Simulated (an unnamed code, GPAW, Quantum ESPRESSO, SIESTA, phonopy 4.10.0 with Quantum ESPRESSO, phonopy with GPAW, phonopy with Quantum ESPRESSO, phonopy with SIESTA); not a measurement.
**Li3HS (Pm-3m): zone-centre modes from displaced atoms**

Wanted: relaxed cell and Γ modes of Li3HS (Pm-3m), from more than one program.

Main program and level: Quantum ESPRESSO 7.5; DFT PBEsol, plane waves, GBRV ultrasoft pseudopotentials (first level).

**1. The structure**

It takes space group Pm-3m (No. 221, cubic). Conventional cell: a = 4.940 Å, b = 4.940 Å, c = 4.940 Å, α = 90.00°, β = 90.00°, γ = 90.00°. Nearest to H lie 12 Li at 3.49 Å. Nearest to S lie 6 Li at 2.47 Å. Li has 2 S at 2.47 Å nearest. Farther neighbours and most contacts between anions are not listed.

**2. A first look**

A cheap run with smearing and empty bands tells whether the crystal has a gap, which sets the smearing width and the k meshes later on.

This step: DFT PBEsol, scalar-relativistic, plane waves, PAW; PAW set soft_1 (unnamed code).

input.yaml reads:

```yaml
crystal:
  lattice:
    - [4.94, 0.0, 0.0]
    - [0.0, 4.94, 0.0]
    - [0.0, 0.0, 4.94]
  atoms:
    - { symbol: H, position: [0.0, 0.0, 0.0] }
    - { symbol: S, position: [0.5, 0.5, 0.5] }
    - { symbol: Li, position: [0.5, 0.5, 0.0] }
    - { symbol: Li, position: [0.5, 0.0, 0.5] }
    - { symbol: Li, position: [0.0, 0.5, 0.5] }
kpoints:
  mp_grid: { grid: [4, 4, 4] }
hamiltonian:
  xc: pbesol
  pseudopotentials: { kind: paw, paw: { folder: soft_1 }, xc_functional: pbe }
scf:
  occupations: { method: gaussian, width: 0.1 }
output:
  forces: true
  stress: true
  eigenvalues: true
```

Launch:

```bash
$ dft run input.yaml --threads 2 --pin off --max-ram 5120MiB --backend cpu --events-out ev --progress --plain --runs-dir out
```

Numbers of over 12 decimals in the logs are rounded to 6 here.

Output:

```text
Engine: dft, aarch64-unknown-linux-gnu
Pseudopotentials: kind: paw
Pseudopotential: H, paw, valence charge 1, recommended cutoff 420 eV (normal), soft_1/H.paw
Pseudopotential: S, paw, valence charge 6, recommended cutoff 420 eV (normal), soft_1/S.paw
Pseudopotential: Li, paw, valence charge 3, recommended cutoff 420 eV (normal), soft_1/Li.paw
Functional definition: PBEsol
  exchange = pbesol_x
  correlation = pbesol_c
Crystal: 5 atoms, lattice volume = 120.554 Å³
Basis set: ecut = 420 eV, 2373 PW (Γ), exchange–correlation on 72×72×72 points (8 copies of the dense FFT grid, shifted against one another)
Bands: 13, of which v1, the nominal top of the filled ones, is band 8 counted from 1 (7 counted from 0)
Symmetry: 48 space group operations
Space group: Pm-3m (ITA 221), of the structure as read, at distance tolerance 4.9e-5 Å
k-points: 10 of 64
Non-local potential: H, projectors of the file, l = 0: 2, l = 1: 1
[...]
--- Forces (eV/Å), atoms counted from 1 ---
  atom   1  H     -0.00000000     0.00000000     0.00000000
  atom   2  S      0.00000000    -0.00000000     0.00000000
  atom   3  Li     0.00000000    -0.00000000     0.00000000
  atom   4  Li     0.00000000    -0.00000000    -0.00000000
  atom   5  Li     0.00000000     0.00000000    -0.00000000
  max |Σ_I F_I| component: 2.18e-29 eV/Å
--- Stress (GPa, compression-positive) ---
       -4.267225       0.000000       0.000000
        0.000000      -4.267225       0.000000
        0.000000       0.000000      -4.267225
  P = ⅓ Tr σ = -4.2672 GPa (-42.672 kbar)
--- Band table (eV; the first three rows and the last of 10) ---
  k-point 0: bands = [... 4 lower, -2.8041, -2.8041, -2.8041, -1.4971, 3.4925, 4.5272, 4.5272, 5.3785, ... 1 higher]
  k-point 1: bands = [... 4 lower, -3.0418, -2.7517, -2.7517, -0.9828, 2.7057, 4.4442, 4.7508, 4.8383, ... 1 higher]
  k-point 2: bands = [... 4 lower, -3.2031, -2.6969, -2.6969, -0.4360, 1.8976, 4.3373, 4.3373, 5.0132, ... 1 higher]
  k-point 9: bands = [... 4 lower, -2.6219, -2.6219, -2.6219, -0.3783, 1.8151, 1.8151, 1.8151, 6.7121, ... 1 higher]
[key lines of the parts left out:]
SCF converged after 8 iterations
Free energy (F): -1512.081829 eV
Fermi energy:    0.715948 eV
```

It took 0.68 s on 2 threads of Arm Neoverse V2, shared host; peak memory 0.3 GiB; 1.2 s of CPU time.

Worked out from the results:

```
pressure          : -4.267 GPa
gap on the k-mesh : 2.193 eV
volume per atom   : 24.11 Å³
```

A gap of 2.2 eV opens on this mesh, so the crystal is taken as an insulator; the start stands at -4.3 GPa.

**3. Relaxing the cell, Quantum ESPRESSO PBEsol**

A level has its own equilibrium cell, which is sought here; levels that aren't relaxed below take the first one's cell. Plane waves with GBRV ultrasoft potentials: the basis doesn't move with the atoms and converges with the cutoff.

This step: DFT PBEsol, plane waves, GBRV ultrasoft pseudopotentials (Quantum ESPRESSO 7.5).

relax.py reads:

```python
import os
import numpy as np
from ase.io import read, write
from ase.calculators.espresso import Espresso, EspressoProfile
from ase.constraints import FixSymmetry
from ase.optimize import BFGS
from ase.filters import FrechetCellFilter

def calculator(label):
    return Espresso(profile=EspressoProfile(command='mpirun -n 2 pw.x -nk 2', pseudo_dir=os.path.abspath('pseudo')), directory=label,
                    pseudopotentials={'H': 'H.upf', 'S': 'S.upf', 'Li': 'Li.upf'}, kpts=(6, 6, 6),
                    input_data=dict(ecutwfc=61.0, ecutrho=366.0, occupations='smearing', smearing='gaussian', degauss=0.002, conv_thr=1e-10,
                                    mixing_beta=0.7, electron_maxstep=200, tprnfor=True, tstress=True))

atoms = read('POSCAR')
atoms.set_constraint(FixSymmetry(atoms, symprec=1e-3))
atoms.calc = calculator('relax')
opt = BFGS(FrechetCellFilter(atoms), trajectory='relax.traj')
if not opt.run(fmax=0.002, steps=80):
    raise RuntimeError('relaxation not converged')
print('cell', atoms.cell.cellpar().round(4), 'volume per atom', round(atoms.get_volume() / len(atoms), 4))
```

POSCAR reads:

```
H  S  Li
 1.0000000000000000
     4.9400000000000004    0.0000000000000000    0.0000000000000000
     0.0000000000000000    4.9400000000000004    0.0000000000000000
     0.0000000000000000    0.0000000000000000    4.9400000000000004
 H   S   Li 
   1   1   3
Direct
  0.0000000000000000  0.0000000000000000  0.0000000000000000
  0.5000000000000000  0.5000000000000000  0.5000000000000000
  0.5000000000000000  0.5000000000000000  0.0000000000000000
  0.5000000000000000  0.0000000000000000  0.5000000000000000
  0.0000000000000000  0.5000000000000000  0.5000000000000000
```

Launch:

```bash
$ python relax.py
```

Output:

```text
[clock times left out]
Step          Energy          fmax
BFGS:    0     -931.415821        0.643182
BFGS:    1     -931.433405        0.632755
BFGS:    2     -931.739129        0.376310
BFGS:    3     -931.871583        0.053375
BFGS:    4     -931.873883        0.007182
BFGS:    5     -931.873925        0.000102
cell [ 4.5254  4.5254  4.5254 90.     90.     90.    ] volume per atom 18.5351
```

The steps of the relaxation:

```tsv
step	energy less that of the first step (eV)	volume (Å³)
1	0.0000	120.55
2	-0.0176	119.89
3	-0.3233	106.33
4	-0.4558	94.31
5	-0.4581	92.46
6	-0.4581	92.68
```

```tsv
conventional cell, symmetrised	before	after	change
a (Å)	4.940	4.525	-8.4 %
b (Å)	4.940	4.525	-8.4 %
c (Å)	4.940	4.525	-8.4 %
volume (Å³/atom)	24.11	18.54	-23.1 %
```

Final coordinates:

```
CELL_PARAMETERS angstrom
4.52538 0.00000 0.00000
0.00000 4.52538 0.00000
0.00000 0.00000 4.52538
ATOMIC_POSITIONS crystal
H 0.00000 0.00000 0.00000
S 0.50000 0.50000 0.50000
Li 0.50000 0.50000 0.00000
Li 0.50000 0.00000 0.50000
Li 0.00000 0.50000 0.50000
```

Numbers from this step:

| Property | Result |
| --- | --- |
| volume per atom | 18.54 Å³ |

The cutoff is raised for this step, since the stress converges more slowly than the forces and a low one would shrink the cell.

**4. Displaced cells, Quantum ESPRESSO PBEsol (own cell)**

At the zone centre all cells move alike, so single atoms of the unit cell are moved, by 0.02 Å along the few directions that symmetry leaves unlike.

forces.py reads:

```python
import os
import numpy as np
from ase.io import read, write
from ase.calculators.espresso import Espresso, EspressoProfile
from glob import glob

def calculator(label):
    return Espresso(profile=EspressoProfile(command='mpirun -n 2 pw.x -nk 2', pseudo_dir=os.path.abspath('pseudo')), directory=label,
                    pseudopotentials={'H': 'H.upf', 'S': 'S.upf', 'Li': 'Li.upf'}, kpts=(6, 6, 6),
                    input_data=dict(ecutwfc=45.0, ecutrho=270.0, occupations='smearing', smearing='gaussian', degauss=0.002, conv_thr=1e-10,
                                    mixing_beta=0.7, electron_maxstep=200, tprnfor=True, tstress=False))

forces = []
for name in sorted(glob('POSCAR-*')):
    atoms = read(name, format='vasp')
    atoms.calc = calculator(name.replace('POSCAR', 'disp'))
    forces.append(atoms.get_forces())
    print(name, 'energy', round(atoms.get_potential_energy(), 6), 'eV  largest force', round(float(abs(forces[-1]).max()), 5), 'eV/A', flush=True)
np.save('forces.npy', np.array(forces))
```

POSCAR reads:

```
H  S  Li
 1.0000000000000000
     4.5253753000000012    0.0000000000000000    0.0000000000000000
     0.0000000000000000    4.5253753000000012    0.0000000000000000
     0.0000000000000000    0.0000000000000000    4.5253753000000012
 H   S   Li 
   1   1   3
Direct
  0.0000000000000000  0.0000000000000000  0.0000000000000000
  0.5000000000000000  0.5000000000000000  0.5000000000000000
  0.5000000000000000  0.5000000000000000  0.0000000000000000
  0.5000000000000000  0.0000000000000000  0.5000000000000000
  0.0000000000000000  0.5000000000000000  0.5000000000000000
```

displace.py reads:

```python
import phonopy
from phonopy.interface.calculator import read_crystal_structure, write_supercells_with_displacements

cell, info = read_crystal_structure('POSCAR', interface_mode='vasp')
ph = phonopy.Phonopy(cell, supercell_matrix=[1, 1, 1], primitive_matrix='P')
ph.generate_displacements(distance=0.02)
write_supercells_with_displacements('vasp', ph.supercell, ph.supercells_with_displacements)
ph.save('phonopy_disp.yaml')
print(len(ph.supercells_with_displacements), 'displaced supercells of', len(ph.supercell), 'atoms')
```

Launch:

```bash
$ python displace.py
$ python forces.py
```

Output:

```text
POSCAR-001 energy -931.873278 eV  largest force 0.01791 eV/A
POSCAR-002 energy -931.871702 eV  largest force 0.15335 eV/A
POSCAR-003 energy -931.872486 eV  largest force 0.11004 eV/A
```

The largest force components lie between 0.018 and 0.15 eV/Å. The forces are taken at 45 Ry, well under the cutoff of the relaxation, so they carry a larger basis error.

**5. Force constants by phonopy, Quantum ESPRESSO PBEsol (own cell)**

Forces over shifts give the constants, symmetry fills in the rest, and the drift of the forces is removed so that the acoustic modes vanish at Γ.

phonons.py reads:

```python
import numpy as np
import phonopy

ph = phonopy.load('phonopy_disp.yaml', produce_fc=False, is_nac=False)
f = np.load('forces.npy')
ph.forces = f - f.mean(axis=1, keepdims=True)
ph.produce_force_constants()
ph.symmetrize_force_constants()
ph.run_qpoints([[0, 0, 0]])
print('THz', np.round(ph.qpoints.frequencies[0], 3))
ph.set_irreps([0, 0, 0], degeneracy_tolerance=0.05)
ph.show_irreps()
```

Launch:

```bash
$ python phonons.py
```

Output:

```text
THz [-11.261 -11.261 -11.261  -3.614  -3.614  -3.614  -0.     -0.     -0.
   8.64    8.64    8.64   17.943  17.943  17.943]

-------------------------------
  Irreducible representations
-------------------------------
q-point: [0. 0. 0.]
Point group: m-3m
Point group at q-point: m-3m

Original rotation matrices:

     1         2         3         4         5         6
 --------  --------  --------  --------  --------  --------
  1  0  0  -1  0  0   0 -1  0   0  1  0  -1  0  0   1  0  0
  0  1  0   0 -1  0   1  0  0  -1  0  0   0 -1  0   0  1  0
  0  0  1   0  0 -1   0  0  1   0  0 -1   0  0  1   0  0 -1

     7         8         9        10        11        12
 --------  --------  --------  --------  --------  --------
  0  1  0   0 -1  0   1  0  0  -1  0  0   0 -1  0   0  1  0
 -1  0  0   1  0  0   0 -1  0   0  1  0  -1  0  0   1  0  0
  0  0  1   0  0 -1   0  0 -1   0  0  1   0  0 -1   0  0  1

    13        14        15        16        17        18
 --------  --------  --------  --------  --------  --------
 -1  0  0   1  0  0   0  1  0   0 -1  0   0  0  1   0  0 -1
  0  1  0   0 -1  0   1  0  0  -1  0  0   1  0  0  -1  0  0
  0  0 -1   0  0  1   0  0 -1   0  0  1   0  1  0   0 -1  0

    19        20        21        22        23        24
 --------  --------  --------  --------  --------  --------
  0  0  1   0  0 -1   0  0  1   0  0 -1   0  0  1   0  0 -1
  0 -1  0   0  1  0  -1  0  0   1  0  0   0  1  0   0 -1  0
  1  0  0  -1  0  0   0 -1  0   0  1  0  -1  0  0   1  0  0

    25        26        27        28        29        30
 --------  --------  --------  --------  --------  --------
  0  0 -1   0  0  1   0  0 -1   0  0  1   0  0 -1   0  0  1
  1  0  0  -1  0  0   0 -1  0   0  1  0  -1  0  0   1  0  0
  0 -1  0   0  1  0  -1  0  0   1  0  0   0  1  0   0 -1  0

    31        32        33        34        35        36
 --------  --------  --------  --------  --------  --------
  0  0 -1   0  0  1   0  1  0   0 -1  0   1  0  0  -1  0  0
[...]
37        38        39        40        41        42
 --------  --------  --------  --------  --------  --------
[...]
43        44        45        46        47        48
 --------  --------  --------  --------  --------  --------
[...]
Transformation matrix:

 1.000  0.000  0.000
 0.000  1.000  0.000
 0.000  0.000  1.000

Rotation matrices after transformation matrix:

     E         i        C4        S4       C4^2       sgh
 --------  --------  --------  --------  --------  --------
[...]
C4        S4       C4^2       sgh       C2        sgd
 --------  --------  --------  --------  --------  --------
[...]
C4^2       sgh       C2        sgd       C3        S6
 --------  --------  --------  --------  --------  --------
[...]
C2        sgd       C3        S6        C4        S4
 --------  --------  --------  --------  --------  --------
[...]
C3        S6        C2        sgd       C3        S6
 --------  --------  --------  --------  --------  --------
[...]
C4        S4        C3        S6        C4        S4
 --------  --------  --------  --------  --------  --------
[...]
0  1  0   0 -1  0   0  0  1   0  0 -1   0  0  1   0  0 -1
  1  0  0  -1  0  0   1  0  0  -1  0  0   0 -1  0   0  1  0

    C3        S6        C2        sgd       C3        S6
 --------  --------  --------  --------  --------  --------
  0 -1  0   0  1  0  -1  0  0   1  0  0   0 -1  0   0  1  0
  0  0  1   0  0 -1   0  0  1   0  0 -1   0  0 -1   0  0  1
 -1  0  0   1  0  0   0  1  0   0 -1  0   1  0  0  -1  0  0

    C2        sgd       C3        S6        C4        S4
 --------  --------  --------  --------  --------  --------
 -1  0  0   1  0  0   0  1  0   0 -1  0   1  0  0  -1  0  0
  0  0 -1   0  0  1   0  0 -1   0  0  1   0  0 -1   0  0  1
  0 -1  0   0  1  0  -1  0  0   1  0  0   0  1  0   0 -1  0

Character table:

  1 ( -11.261): T1u
    ( 3,   0.0) ( 3, 180.0) ( 1,   0.0) ( 1, 180.0) ( 1, 180.0) ( 1,   0.0)
    ( 1,   0.0) ( 1, 180.0) ( 1, 180.0) ( 1,   0.0) ( 1, 180.0) ( 1,   0.0)
    ( 1, 180.0) ( 1,   0.0) ( 1, 180.0) ( 1,   0.0) ( 0,   0.0) ( 0,   0.0)
    ( 1, 180.0) ( 1,   0.0) ( 0,   0.0) ( 0,   0.0) ( 1,   0.0) ( 1, 180.0)
    ( 0,   0.0) ( 0,   0.0) ( 1, 180.0) ( 1,   0.0) ( 0,   0.0) ( 0,   0.0)
    ( 1,   0.0) ( 1, 180.0) ( 0,   0.0) ( 0,   0.0) ( 1,   0.0) ( 1, 180.0)
    ( 0,   0.0) ( 0,   0.0) ( 1, 180.0) ( 1,   0.0) ( 0,   0.0) ( 0,   0.0)
    ( 1, 180.0) ( 1,   0.0) ( 0,   0.0) ( 0,   0.0) ( 1,   0.0) ( 1, 180.0)

  4 (  -3.614): T2u
    ( 3,   0.0) ( 3, 180.0) ( 1, 180.0) ( 1,   0.0) ( 1, 180.0) ( 1,   0.0)
    ( 1, 180.0) ( 1,   0.0) ( 1, 180.0) ( 1,   0.0) ( 1,   0.0) ( 1, 180.0)
    ( 1, 180.0) ( 1,   0.0) ( 1,   0.0) ( 1, 180.0) ( 0,   0.0) ( 0,   0.0)
    ( 1,   0.0) ( 1, 180.0) ( 0,   0.0) ( 0,   0.0) ( 1, 180.0) ( 1,   0.0)
    ( 0,   0.0) ( 0,   0.0) ( 1,   0.0) ( 1, 180.0) ( 0,   0.0) ( 0,   0.0)
    ( 1, 180.0) ( 1,   0.0) ( 0,   0.0) ( 0,   0.0) ( 1, 180.0) ( 1,   0.0)
    ( 0,   0.0) ( 0,   0.0) ( 1,   0.0) ( 1, 180.0) ( 0,   0.0) ( 0,   0.0)
    ( 1,   0.0) ( 1, 180.0) ( 0,   0.0) ( 0,   0.0) ( 1, 180.0) ( 1,   0.0)

  7 (  -0.000): T1u
[...]
10 (   8.640): T1u
[...]
13 (  17.943): T1u
    ( 3,   0.0) ( 3, 180.0) ( 1,   0.0) ( 1, 180.0) ( 1, 180.0) ( 1,   0.0)
    ( 1,   0.0) ( 1, 180.0) ( 1, 180.0) ( 1,   0.0) ( 1, 180.0) ( 1,   0.0)
    ( 1, 180.0) ( 1,   0.0) ( 1, 180.0) ( 1,   0.0) ( 0,   0.0) ( 0,   0.0)
    ( 1, 180.0) ( 1,   0.0) ( 0,   0.0) ( 0,   0.0) ( 1,   0.0) ( 1, 180.0)
    ( 0,   0.0) ( 0,   0.0) ( 1, 180.0) ( 1,   0.0) ( 0,   0.0) ( 0,   0.0)
    ( 1,   0.0) ( 1, 180.0) ( 0,   0.0) ( 0,   0.0) ( 1,   0.0) ( 1, 180.0)
    ( 0,   0.0) ( 0,   0.0) ( 1, 180.0) ( 1,   0.0) ( 0,   0.0) ( 0,   0.0)
    ( 1, 180.0) ( 1,   0.0) ( 0,   0.0) ( 0,   0.0) ( 1,   0.0) ( 1, 180.0)
```

Numbers from this step:

```
highest optical zone-centre mode (no LO-TO term) : 598.5 cm⁻¹
lowest optical zone-centre mode                  : -375.6 cm⁻¹
```

No LO-TO term; unit eigenvectors of the mass-weighted matrix. The modes at Γ (shares of kinetic energy by element, %) (negative means imaginary):

```tsv
mode	frequency (cm⁻¹)	symmetry	H %	S %	Li %
1	-375.6	T1u	63	4	33
2	-375.6	T1u	63	4	33
3	-375.6	T1u	63	4	33
4	-120.5	T2u	0	0	100
5	-120.5	T2u	0	0	100
6	-120.5	T2u	0	0	100
7	0.0	T1u	2	59	39
8	0.0	T1u	2	59	39
9	0.0	T1u	2	59	39
10	288.2	T1u	35	22	43
11	288.2	T1u	35	22	43
12	288.2	T1u	35	22	43
13	598.5	T1u	0	15	85
14	598.5	T1u	0	15	85
15	598.5	T1u	0	15	85
```

Displacements in mode 3 (-375.6 cm⁻¹), the largest set to 1:
```
H1   0.01  1.00 -0.75
S2   0.00  0.05 -0.03
Li3  0.00 -0.19 -0.02
Li4  0.00  0.03  0.15
Li5  0.00 -0.19  0.15
```

Displacements in mode 5 (-120.5 cm⁻¹), the largest set to 1:
```
H1   0.00  0.00  0.00
S2   0.00  0.00  0.00
Li3  0.44 -1.00  0.00
Li4 -0.44  0.00  0.00
Li5  0.00  1.00  0.00
```

The lowest optical mode at Γ is imaginary, 376i cm⁻¹.

**6. Displaced cells, SIESTA PBEsol TZP**

Strictly confined atomic orbitals (TZP) keep the basis small; forces then carry an error of the basis and a ripple from the real-space grid.

This step: DFT PBEsol, numerical atomic orbitals (TZP), PseudoDojo norm-conserving pseudopotentials converted to PSML (SIESTA 5.4.2).

forces.py reads:

```python
import os
import numpy as np
from ase.io import read, write
from ase.units import Rydberg
from ase.calculators.siesta import Siesta
from ase.calculators.siesta.parameters import Species
from glob import glob

def calculator(label):
    return Siesta(label='siesta', directory=label, command='mpirun -n 2 siesta < PREFIX.fdf > PREFIX.out', xc='PBEsol', basis_set='TZP',
                  energy_shift=0.01 * Rydberg, mesh_cutoff=800 * Rydberg, spin='non-polarized', pseudo_path=os.path.abspath('pseudo'), symlink_pseudos=True,
                  species=[Species(symbol=e, basis_set='TZP', pseudopotential=e + '.psml') for e in ['H', 'S', 'Li']],
                  fdf_arguments={'kgrid.MonkhorstPack': ['6 0 0 0.0', '0 6 0 0.0', '0 0 6 0.0'], 'SCF.DM.Tolerance': 1e-6, 'MaxSCFIterations': 200, 'SCF.MustConverge': True,
                                 'ElectronicTemperature': '0.01 eV', 'SCF.Mixer.Weight': 0.2, 'SCF.Mixer.History': 8, 'Diag.ParallelOverK': True, 'PAO.Polarization.NonPerturbative': True,
                                 'Grid.CellSampling': ['0.5 0.5 0.0', '0.5 0.0 0.5', '0.0 0.5 0.5']})

forces = []
for name in sorted(glob('POSCAR-*')):
    atoms = read(name, format='vasp')
    atoms.calc = calculator(name.replace('POSCAR', 'disp'))
    forces.append(atoms.get_forces())
    print(name, 'energy', round(atoms.get_potential_energy(), 6), 'eV  largest force', round(float(abs(forces[-1]).max()), 5), 'eV/A', flush=True)
np.save('forces.npy', np.array(forces))
```

POSCAR is that of step 4.

displace.py is that of step 4.

Launch:

```bash
$ python displace.py
$ python forces.py
```

Output:

```text
POSCAR-001 energy -901.630642 eV  largest force 0.01804 eV/A
POSCAR-002 energy -901.62898 eV  largest force 0.16168 eV/A
POSCAR-003 energy -901.629812 eV  largest force 0.11684 eV/A
```

Numbers from this step:

- net force left over, by displaced cell: 1.00e-5, 1.60e-4, 1.00e-5 eV/Å

The largest force components lie between 0.018 and 0.16 eV/Å.

(Part 1 of 2 ends here.)

[Host names and launcher messages were left out of these logs when they were recorded.]

[Logs are printed without paths, hosts, clocks, repeated set-up lines and the standing remarks that a program may print on its own settings, such as how far it seeks lower states.]

[Hosts, paths, dates, database ids (printed as entryN), source tags and the programs' standing remarks are cut or masked in the printed files.]
